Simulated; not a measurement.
zigzag SiC nanoribbon (N = 2, H edges): electronic bands.

Computed with an electronic-structure code: DFT PBE, plane waves, PAW; channels and complex bands of a perfect wire. Settings: cutoff 420 eV, 1×1×26 k-mesh, smearing width 0.05 eV. The program's warnings: xc potential rough in thin density. The largest term of its error estimate for the conductance is 7 %.

Electronic bands along the path, in eV, zero at the Fermi level:

| point | band 6 | band 7 | band 8 | band 9 | band 10 | band 11 | band 12 | band 13 |
| --- | --- | --- | --- | --- | --- | --- | --- | --- |
| Γ | -4.02 | -3.54 | -2.61 | -2.36 | 2.00 | 2.05 | 2.79 | 3.10 |
| halfway | -4.65 | -3.74 | -3.57 | -1.60 | 1.82 | 3.01 | 3.35 | 4.32 |
| Z | -4.81 | -4.74 | -2.08 | -0.49 | 0.47 | 2.21 | 3.21 | 3.48 |

**Question.** Read off the main features.

The 18 valence electrons fill 9 bands exactly, which allows a gap. The path shows a nearly direct (within 0.01 eV) gap of 0.96 eV (valence top between Γ and Z, conduction bottom at Z).

Cost of the run (SCF, transmission, bands and DOS, PBE, SiHC, 6 atoms, k-mesh 1×1×26, cutoff 420 eV): 52 s of wall time on 8 threads of Intel Xeon Platinum 8559C (Emerald Rapids), shared host.

[Hosts, paths, dates, database ids (printed as entryN), source tags and the programs' standing remarks are cut or masked in the printed files.]
